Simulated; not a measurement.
Entries from a set of simulations; values are calculated unless marked as measured. Some values are withheld and marked by numbers in brackets.

```
! title: Stack of 1T-ZnBr2 under alpha-Ga2Se3 ferroelectric layer, upper layer turned by 180° in a perpendicular field
! method: plane-wave DFT, PBE-D3(BJ), built-in PAW (and 1 further level or step)
! program: unnamed code
! settings of one run: cutoff 420 eV, 18×18×1 k-mesh, smearing width 0.02585 eV, 2 layers, PAW set soft 2
! cost: 4 runs, 13 min in all on 4 threads of Intel Xeon at 2.50GHz (Skylake/Cascade Lake), shared host (the runs of this entry)
! notes: The program’s warnings: xc potential rough in thin density. Semilocal functionals give gaps that are too small, and excitons are not included. Spin-orbit coupling is left out.
! gap without field: 0.984 eV
! ionisation energy, upper face: 5.96 eV
! electron affinity, upper face: 4.98 eV
! step between the vacuum levels: [1]
! equivalent conductor thickness, atoms held: 12.9 Å
CELL_PARAMETERS angstrom
3.77428 0.00000 0.00000
-1.88714 3.26862 0.00000
0.00000 0.00000 31.14084
ATOMIC_POSITIONS crystal
Br 0.66667 0.33333 0.28901
Zn 0.00000 0.00000 0.33658
Br 0.33333 0.66667 0.38408
Se 0.33333 0.66667 0.50691
Ga 0.00000 0.00000 0.54416
Se 0.00000 0.00000 0.61933
Ga 0.66667 0.33333 0.67053
Se 0.33333 0.66667 0.71099
```

Q: Give the missing entries.

[1] step between the vacuum levels (1T-ZnBr2 under alpha-Ga2Se3 ferroelectric layer, AA'): 1.18 eV. The two faces differ: the vacuum level above lies 1.18 eV higher than the one below.

[Logs are printed without paths, hosts, clocks, repeated set-up lines and the standing remarks that a program may print on its own settings, such as how far it seeks lower states.]

[Hosts, paths, dates, database ids (printed as entryN), source tags and the programs' standing remarks are cut or masked in the printed files.]

[Maps of the electrostatic potential energy from the program leave out the sawtooth potential of an applied field or a dipole correction, so their vacuum need not be flat; planar profiles and work functions include it.]
